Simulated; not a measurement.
## Ta(110) / 4.5 Å vacuum / Ta(110): how long must the leads be?

Aim: the cost and the error of short leads in a biased run of Ta(110) / 4.5 Å vacuum / Ta(110).

Method: plane-wave DFT, PBE, PAW files; density and current solved under bias between two reservoirs (Landauer), atoms on ideal sites.

### 1. Set-up

The cell holds 16 atoms: 16 Ta. Cell: a = 2.860 Å, b = 2.860 Å, c = 51.194 Å, α = 90.0°, β = 90.0°, γ = 109.5°. It derives from Ta. Regions: left lead, 8 atoms (8 Ta); right lead, 8 atoms (8 Ta). Vacuum lies along c.

### 2. Leads of 16.4 Å

The density is solved on a 7×7 mesh with one point along the slab's normal, since vacuum closes the cell; the transmission takes a finer 16×16 mesh, because tunnelling weighs small parts of the zone. The current is taken at 300 K, and the energy step of 0.036 eV resolves that Fermi function; the density is filled with the wider smearing of 0.1 eV, which the coarser mesh needs. The outer part of each lead acts as a reservoir. Here each lead spans 16.4 Å between its outer planes; longer leads screen the junction better and cost more bands and plane waves.

Input file input.yaml:

```yaml
crystal:
  lattice:
    - [1.65128, -2.3352625713, 0.0]
    - [1.65128, 2.3352625713, 0.0]
    - [0.0, 0.0, 51.1936759979]
  atoms:
    - { symbol: Ta, position: [0.0, 0.0, 0.136735639] }
    - { symbol: Ta, position: [0.5, 0.5, 0.1823518704] }
    - { symbol: Ta, position: [0.0, 0.0, 0.2279681018] }
    - { symbol: Ta, position: [0.5, 0.5, 0.2735843332] }
    - { symbol: Ta, position: [0.0, 0.0, 0.3192005647] }
    - { symbol: Ta, position: [0.5, 0.5, 0.3648167961] }
    - { symbol: Ta, position: [0.0, 0.0, 0.4104330275] }
    - { symbol: Ta, position: [0.5, 0.5, 0.4560492589] }
    - { symbol: Ta, position: [0.5, 0.5, 0.5439507411] }
    - { symbol: Ta, position: [0.0, 0.0, 0.5895669725] }
    - { symbol: Ta, position: [0.5, 0.5, 0.6351832039] }
    - { symbol: Ta, position: [0.0, 0.0, 0.6807994353] }
    - { symbol: Ta, position: [0.5, 0.5, 0.7264156668] }
    - { symbol: Ta, position: [0.0, 0.0, 0.7720318982] }
    - { symbol: Ta, position: [0.5, 0.5, 0.8176481296] }
    - { symbol: Ta, position: [0.0, 0.0, 0.863264361] }
kpoints:
  mp_grid: { grid: [7, 7, 1] }
hamiltonian:
  xc: pbe
scf:
  occupations: { method: fermi_dirac, width: 0.1 }
  max_iter: 80
output:
  current_voltage:
    leads: [[3, 5], [11, 13]]
    bias: [0.5]
    kmesh: [16, 16]
    de: 0.036
    electrode_ends: [7, 8]
  write_potential: true
  write_density: true
  volumetric_format: npy
```

Launch:

```console
$ dft run input.yaml --threads 4 --pin off --max-ram 15360MiB --backend cpu --events-out ev --progress --plain --runs-dir out
```

Numbers of over 12 decimals in the logs are rounded to 6 here.

What it wrote:

```text
Engine: dft, aarch64-unknown-linux-gnu
Pseudopotentials: kind: paw
Pseudopotential: Ta, paw, valence charge 13, recommended cutoff 420 eV (normal), Ta.paw
Functional definition: PBE
  parameter kappa = 0.804
  parameter beta = 0.066725
  exchange = pbe_x(kappa = kappa, mu = beta*pi^2/3)
  correlation = pbe_c(beta = beta)
Crystal: 16 atoms, lattice volume = 394.823 Å³
Basis set: ecut = 420 eV, 7741 PW (Γ)
Bands: 125, of which v1, the nominal top of the filled ones, is band 104 counted from 1 (103 counted from 0)
Symmetry: 8 space group operations
Space group: Cmmm (ITA 65), of the structure as read, at distance tolerance 7.3e-5 Å
k-points: 16 of 49
Non-local potential: Ta, projectors of the file, l = 0: 3, l = 1: 2, l = 2: 2, l = 3: 1
PAW form: soft (Blöchl's): semilocal exchange-correlation on the pseudo side does not see the compensation charge
PAW one-centre angular grid: Ta, 590 points (default); XC on 64 Gauss nodes
Initial density: superposition of atomic densities (neutral atoms: chi_scale 0, normalization atom), corrected by the library's trained network
Initial wavefunctions: pseudopotential atomic-orbital guess
Functional: x = pbe(κ = 0.804, μ = 0.219515), c = pbe(β = 0.066725)
SCF iter   1: F=—  HF=-158912.752841 eV  |F-HF|=—  |Δ(HF+E_count)|=         —  Δρ=1.50e-2  dr2=6.47e1  ethr=1.77e-3  ⟨swp⟩=8.2  Hψ=9300  notcnv=0  defer=3
preconditioner: auto → LDOS  [metal: Δε(μ)=0.012 eV  Ē_g=3.973 eV  σ=0.100 eV  W_gap=0.03  n_scr=90 (ndim 8)  ℏωp=16.7 eV  f_vac=0.201  D(μ)=18.10/eV (n_scr^D=188)  β→1.0]
SCF iter   2: F=—  HF=-158912.153760 eV  |F-HF|=—  |Δ(HF+E_count)|=   5.99e-1  Δρ=2.76e-3  dr2=5.29e-1  ethr=1.77e-3  ⟨swp⟩=3.2  Hψ=2557  notcnv=0  defer=19
SCF iter   3: F=—  HF=-158912.152163 eV  |F-HF|=—  |Δ(HF+E_count)|=   1.60e-3  Δρ=6.69e-4  dr2=9.08e-3  ethr=2.54e-4  ⟨swp⟩=1.5  Hψ=2059  notcnv=0  defer=25
SCF iter   4: F=—  HF=-158912.152259 eV  |F-HF|=—  |Δ(HF+E_count)|=   9.68e-5  Δρ=1.62e-4  dr2=6.19e-4  ethr=4.37e-6  ⟨swp⟩=2.6  Hψ=2732  notcnv=0  defer=25
SCF iter   5: F=—  HF=-158912.152291 eV  |F-HF|=—  |Δ(HF+E_count)|=   3.20e-5  Δρ=5.44e-5  dr2=6.00e-5  ethr=2.98e-7  ⟨swp⟩=2.1  Hψ=2618  notcnv=0  defer=25
SCF iter   6: F=—  HF=-158912.151892 eV  |F-HF|=—  |Δ(HF+E_count)|=   4.00e-4  Δρ=1.96e-5  dr2=3.63e-6  ethr=2.88e-8  ⟨swp⟩=2.1  Hψ=2682  notcnv=0  defer=23
SCF iter   7: F=—  HF=-158912.151892 eV  |F-HF|=—  |Δ(HF+E_count)|=   1.76e-8  Δρ=4.32e-6  dr2=1.61e-7  ethr=1.75e-9  ⟨swp⟩=3.3  Hψ=3803  notcnv=0  defer=23
SCF iter   8: F=-158912.151892 eV  HF=-158912.151892 eV  |F-HF|=6.64e-9  |Δ(HF+E_count)|=   3.71e-8  Δρ=1.37e-6  dr2=1.81e-8  ethr=4.81e-11  ⟨swp⟩=14.2  Hψ=6113  notcnv=0
SCF 1 converged in 8 iterations: F = -158912.151892 eV  dr2 = 1.81e-8
  greatest PAW one-centre occupation: 0.999 electrons in one spin orbital (limit 2), on the Ta atom at site 12 (counted from 0), in its partial waves of l = 0
bias +0 V, iteration  1: dr2 3.35e-1 eV, mean Fermi level 12.4818 eV
bias +0 V, iteration  2: dr2 6.38e-3 eV, mean Fermi level 12.4820 eV
bias +0 V, iteration  3: dr2 2.96e-4 eV, mean Fermi level 12.4818 eV
bias +0 V, iteration  4: dr2 1.45e-5 eV, mean Fermi level 12.4820 eV
bias +0 V, iteration  5: dr2 6.17e-7 eV, mean Fermi level 12.4820 eV
bias +0 V, iteration  6: dr2 7.65e-8 eV, mean Fermi level 12.4821 eV
bias +0.5 V, iteration  1: dr2 2.82e2 eV, mean Fermi level 12.5124 eV
bias +0.5 V, iteration  2: dr2 1.61e1 eV, mean Fermi level 12.4826 eV
bias +0.5 V, iteration  3: dr2 8.87e-1 eV, mean Fermi level 12.4809 eV
bias +0.5 V, iteration  4: dr2 1.72e-2 eV, mean Fermi level 12.4791 eV
bias +0.5 V, iteration  5: dr2 3.57e-4 eV, mean Fermi level 12.4792 eV
bias +0.5 V, iteration  6: dr2 7.29e-5 eV, mean Fermi level 12.4791 eV
bias +0.5 V, iteration  7: dr2 8.72e-5 eV, mean Fermi level 12.4790 eV
bias +0.5 V, iteration  8: dr2 5.73e-6 eV, mean Fermi level 12.4790 eV
bias +0.5 V, iteration  9: dr2 4.68e-8 eV, mean Fermi level 12.4790 eV
transmission: 247 of 2409 steps passed
transmission: 482 of 2409 steps passed
[...]
transmission: 2409 of 2409 steps passed
WARN: The output density's exchange-correlation potential varies sharply where the density is thin. Do not read a vacuum level from v_tot or v_xc, or from such a field of the output density. On a cell that repeats whose density bears no net charge and no dipole along the vacuum's axis use v_es (v_loc + v_h of the components); under efield.dipole_correction with no amplitude use v_es + v_field, which holds any externa [...]
SCF converged after 8 iterations
Free energy (F): -158912.151892 eV
Harris-Foulkes:  -158912.151892 eV  (|F-HF|=6.64e-9)
Internal energy: -158911.529412 eV  (E = F + TS)
E sigma→0 (E₀):  -158911.840652 eV
Entropy (-TS):   -0.622480 eV (-38.905 meV/atom)
Fermi energy:    12.470624 eV
--- Per-component energies (eV) ---
  E_band       = -2945.577563
  E_kinetic    = 5843.244189
  E_local      = -201678.810648  (includes V_loc(G=0)·N_el)
  E_nonlocal   = 237.891526
  E_hartree    = 98856.634079
  E_xc         = -3488.264977
  E_vxc        = -3255.329700  (∫ρ·V_xc dr)
  E_paw        = -134345.049741  (= ΣΔE_a)
  E_vpaw       = -1805.851338  (= ΣTr[D̂ρ^β])
  E_aug_tail   = 0.002427  (compensation charges beyond the density's cutoff)
  E_ewald      = 75662.823732
  E_smearing   = -0.622480  (= −TS)
  E_closure    = -0.000000  (closes the sum)
  Σ components = -158912.151892   (vs F -158912.151892, Δ=0.00e0)
--- Band table (eV; the first three rows and the last of 16) ---
  k-point 0: bands = [... 100 lower, 12.8111, 12.8434, 12.8441, 12.9967, 13.0247, 13.0947, 13.1406, 13.1408, ... 17 higher]
  k-point 1: bands = [... 100 lower, 12.4788, 12.5175, 12.5498, 12.5758, 12.5930, 12.7997, 12.8063, 12.8486, ... 17 higher]
  k-point 2: bands = [... 100 lower, 12.0008, 12.0513, 12.0599, 12.1061, 12.1075, 12.1530, 12.1654, 12.2552, ... 17 higher]
  k-point 15: bands = [... 100 lower, 13.1641, 13.1794, 13.5581, 13.9085, 13.9406, 14.2126, 14.3074, 14.3307, ... 17 higher]
--- Current–voltage curve ---
  leads      : [3, 5] from 7.00 to 23.35 and [11, 13] from 27.85 to 44.19 Å, reservoirs outside 17.35 and 33.85
  electrodes : end at 23.35 and 27.85 Å
  density    : 230 bands, filled at a thermal energy of 1.000e-1 eV; current at 300 K
  bias (V)   current (A)   every other point   every other energy   edges, levels   drop (V)   electrons moved   misfit (meV)   iterations
        +0      0.0000e0            0.0000e0             0.0000e0        0.0000e0     +0.000            0.00e0         2011.3   6
      +0.5     1.1395e-5           1.3274e-5            1.1397e-5       6.6289e-8     +0.409           2.36e-3         2098.9   9
  At 0 V the conductance is 3.2014e-5 S, 4.1511e14 S/m².
```

Elapsed: 7.5 min, on 4 threads of Arm Neoverse V1, shared host; peak memory 3.1 GiB.

The run finished; it serves as a test, and its numbers are not taken as the result.

### 3. Leads of 23.4 Å

Here each lead spans 23.4 Å between its outer planes; longer leads screen the junction better and cost more bands and plane waves.

System of this step: Ta(110) / 4.5 Å vacuum / Ta(110). The cell holds 22 atoms: 22 Ta. Its edges and angles: a = 2.860 Å, b = 2.860 Å, c = 65.205 Å, α = 90.0°, β = 90.0°, γ = 109.5°. It derives from Ta. Regions: left lead, 11 atoms (11 Ta); right lead, 11 atoms (11 Ta). Vacuum lies along c.

Input file input.yaml:

```yaml
crystal:
  lattice:
    - [1.65128, -2.3352625713, 0.0]
    - [1.65128, 2.3352625713, 0.0]
    - [0.0, 0.0, 65.2052514255]
  atoms:
    - { symbol: Ta, position: [0.0, 0.0, 0.1073533166] }
    - { symbol: Ta, position: [0.5, 0.5, 0.1431673426] }
    - { symbol: Ta, position: [0.0, 0.0, 0.1789813686] }
    - { symbol: Ta, position: [0.5, 0.5, 0.2147953947] }
    - { symbol: Ta, position: [0.0, 0.0, 0.2506094207] }
    - { symbol: Ta, position: [0.5, 0.5, 0.2864234467] }
    - { symbol: Ta, position: [0.0, 0.0, 0.3222374727] }
    - { symbol: Ta, position: [0.5, 0.5, 0.3580514987] }
    - { symbol: Ta, position: [0.0, 0.0, 0.3938655248] }
    - { symbol: Ta, position: [0.5, 0.5, 0.4296795508] }
    - { symbol: Ta, position: [0.0, 0.0, 0.4654935768] }
    - { symbol: Ta, position: [0.0, 0.0, 0.5345064232] }
    - { symbol: Ta, position: [0.5, 0.5, 0.5703204492] }
    - { symbol: Ta, position: [0.0, 0.0, 0.6061344752] }
    - { symbol: Ta, position: [0.5, 0.5, 0.6419485013] }
    - { symbol: Ta, position: [0.0, 0.0, 0.6777625273] }
    - { symbol: Ta, position: [0.5, 0.5, 0.7135765533] }
    - { symbol: Ta, position: [0.0, 0.0, 0.7493905793] }
    - { symbol: Ta, position: [0.5, 0.5, 0.7852046053] }
    - { symbol: Ta, position: [0.0, 0.0, 0.8210186314] }
    - { symbol: Ta, position: [0.5, 0.5, 0.8568326574] }
    - { symbol: Ta, position: [0.0, 0.0, 0.8926466834] }
kpoints:
  mp_grid: { grid: [7, 7, 1] }
hamiltonian:
  xc: pbe
scf:
  occupations: { method: fermi_dirac, width: 0.1 }
  max_iter: 80
output:
  current_voltage:
    leads: [[4, 6], [15, 17]]
    bias: [0.5]
    kmesh: [16, 16]
    de: 0.036
    electrode_ends: [10, 11]
  write_potential: true
  write_density: true
  volumetric_format: npy
```

What it wrote:

```text
[...]
Crystal: 22 atoms, lattice volume = 502.885 Å³
Basis set: ecut = 420 eV, 9871 PW (Γ)
Bands: 172, of which v1, the nominal top of the filled ones, is band 143 counted from 1 (142 counted from 0)
Symmetry: 8 space group operations
[...]
k-points: 16 of 49
[...]
SCF iter   1: F=—  HF=-218506.644718 eV  |F-HF|=—  |Δ(HF+E_count)|=         —  Δρ=1.60e-2  dr2=1.49e2  ethr=1.77e-3  ⟨swp⟩=8.2  Hψ=12687  notcnv=0  defer=21
[...]
SCF iter   8: F=-218505.823407 eV  HF=-218505.823407 eV  |F-HF|=2.50e-8  |Δ(HF+E_count)|=   2.52e-8  Δρ=2.18e-6  dr2=6.05e-8  ethr=3.50e-11  ⟨swp⟩=15.8  Hψ=11299  notcnv=0
SCF 1 converged in 8 iterations: F = -218505.823407 eV  dr2 = 6.05e-8
[...]
bias +0 V, iteration  1: dr2 2.94e-1 eV, mean Fermi level 13.7932 eV
bias +0 V, iteration  2: dr2 7.53e-4 eV, mean Fermi level 13.7938 eV
bias +0 V, iteration  3: dr2 2.27e-4 eV, mean Fermi level 13.7939 eV
bias +0 V, iteration  4: dr2 8.14e-6 eV, mean Fermi level 13.7941 eV
bias +0 V, iteration  5: dr2 7.42e-7 eV, mean Fermi level 13.7943 eV
bias +0 V, iteration  6: dr2 1.07e-7 eV, mean Fermi level 13.7943 eV
bias +0 V, iteration  7: dr2 1.26e-8 eV, mean Fermi level 13.7943 eV
bias +0.5 V, iteration  1: dr2 6.57e2 eV, mean Fermi level 13.8303 eV
bias +0.5 V, iteration  2: dr2 2.69e1 eV, mean Fermi level 13.7950 eV
bias +0.5 V, iteration  3: dr2 1.34e0 eV, mean Fermi level 13.7935 eV
bias +0.5 V, iteration  4: dr2 2.60e-2 eV, mean Fermi level 13.7922 eV
bias +0.5 V, iteration  5: dr2 6.53e-4 eV, mean Fermi level 13.7921 eV
bias +0.5 V, iteration  6: dr2 7.55e-5 eV, mean Fermi level 13.7920 eV
bias +0.5 V, iteration  7: dr2 2.04e-5 eV, mean Fermi level 13.7920 eV
bias +0.5 V, iteration  8: dr2 1.51e-6 eV, mean Fermi level 13.7919 eV
bias +0.5 V, iteration  9: dr2 6.54e-8 eV, mean Fermi level 13.7919 eV
transmission: 303 of 2993 steps passed
transmission: 599 of 2993 steps passed
[...]
transmission: 2993 of 2993 steps passed
[...]
SCF converged after 8 iterations
Free energy (F): -218505.823407 eV
[...]
Internal energy: -218504.940997 eV  (E = F + TS)
E sigma→0 (E₀):  -218505.382202 eV
Entropy (-TS):   -0.882410 eV (-40.110 meV/atom)
Fermi energy:    13.786791 eV
[...]
--- Band table (eV; the first three rows and the last of 16) ---
  k-point 0: bands = [... 139 lower, 14.2342, 14.3163, 14.3178, 14.3384, 14.3388, 14.3670, 14.4646, 14.4667, ... 25 higher]
  k-point 1: bands = [... 139 lower, 13.8276, 13.8288, 13.9669, 14.0061, 14.0220, 14.0669, 14.0753, 14.0831, ... 25 higher]
  k-point 2: bands = [... 139 lower, 13.3829, 13.3880, 13.4168, 13.4242, 13.4524, 13.4561, 13.5117, 13.5195, ... 25 higher]
  k-point 15: bands = [... 139 lower, 14.5353, 14.9176, 15.0202, 15.0344, 15.2456, 15.2479, 15.5081, 15.7029, ... 25 higher]
--- Current–voltage curve ---
[...]
electrodes : end at 30.35 and 34.85 Å
  density    : 271 bands, filled at a thermal energy of 1.000e-1 eV; current at 300 K
[...]
At 0 V the conductance is 3.2506e-5 S, 4.2148e14 S/m².
```

Wall time 11 min (4 threads); peak memory 4.5 GiB; 36 min of CPU time.

Numbers from this step:

| Quantity | Value |
| --- | --- |
| free energy | -218505.8234 eV |
| energy at zero smearing | -218505.3822 eV |
| Fermi energy | 13.79 eV |
| conductance at 0 V | 4.21e14 S/m² |
| conductance at 0 V per cell | 0.4195 G₀ |
| current at 0.5 V | 1.16e-5 A |
| voltage drop at 0.5 V | 0.3988 V |
| cell area | 7.712 Å² |
| I/V at the lowest positive bias, per cell | 0.2995 G₀ |

Cell area 7.712 Å². The current through one cell, I by bias:

```csv
bias (V),"current through one cell, I (μA)"
0.000,0
0.500,11.6
```

Curves for up to five of the biases; the window between the two Fermi levels is ±V/2. Transmission per spin, zone mean against energy, zero at the mean Fermi level; read off at these points:

```csv
energy (eV),0 V,0.5 V
-0.540,-,0.269
-0.504,-,0.270
-0.468,-,0.265
-0.432,-,0.280
-0.396,-,0.304
-0.360,-,0.314
-0.324,-,0.305
-0.288,0.425,0.317
-0.252,0.430,0.310
-0.216,0.405,0.315
-0.180,0.425,0.312
-0.144,0.423,0.323
-0.108,0.451,0.314
-0.072,0.450,0.307
-0.036,0.422,0.283
0.000,0.421,0.306
0.036,0.412,0.305
0.072,0.419,0.300
0.108,0.391,0.293
0.144,0.388,0.290
0.180,0.385,0.286
0.216,0.364,0.263
0.252,0.330,0.232
0.288,0.307,0.241
0.324,-,0.229
0.360,-,0.224
0.396,-,0.189
0.432,-,0.164
0.468,-,0.158
0.504,-,0.137
0.540,-,0.138
```

Open channels of the leads at 0 V, zone mean against energy, zero at the Fermi level:

| energy (eV) | channels left | channels right |
| --- | --- | --- |
| -0.288 | 2.02 | 2.02 |
| -0.252 | 2.14 | 2.14 |
| -0.216 | 2.04 | 2.04 |
| -0.180 | 1.97 | 1.97 |
| -0.144 | 2.00 | 2.00 |
| -0.108 | 2.00 | 2.00 |
| -0.072 | 1.92 | 1.92 |
| -0.036 | 1.86 | 1.86 |
| 0.000 | 1.71 | 1.71 |
| 0.036 | 1.67 | 1.67 |
| 0.072 | 1.63 | 1.63 |
| 0.108 | 1.62 | 1.62 |
| 0.144 | 1.52 | 1.52 |
| 0.180 | 1.52 | 1.52 |
| 0.216 | 1.44 | 1.44 |
| 0.252 | 1.38 | 1.38 |
| 0.288 | 1.40 | 1.40 |

Hartree potential energy less that at 0 V, planar mean, 0.5 V against z:

```csv
z (Å),"Hartree potential energy less that at 0 V, planar mean, 0.5 V (eV)"
2,0.101
4,0.201
6,0.251
8,0.246
10,0.248
12,0.248
14,0.243
16,0.236
18,0.218
20,0.199
22,0.184
24,0.185
26,0.191
28,0.186
30,0.171
32,0.0596
34,-0.0547
36,-0.166
38,-0.203
40,-0.209
42,-0.196
44,-0.215
46,-0.220
48,-0.230
50,-0.239
52,-0.249
54,-0.252
56,-0.252
58,-0.252
60,-0.250
62,-0.167
64,-0.0647
```

The biased cycles converged, and the potential of a lead differs from one period to the next by at most 73 meV, more than the few hundredths of an eV wanted.

[end of part 1 of 2]

[Logs are printed without paths, hosts, clocks, repeated set-up lines and the standing remarks that a program may print on its own settings, such as how far it seeks lower states.]

[Hosts, paths, dates, database ids (printed as entryN), source tags and the programs' standing remarks are cut or masked in the printed files.]
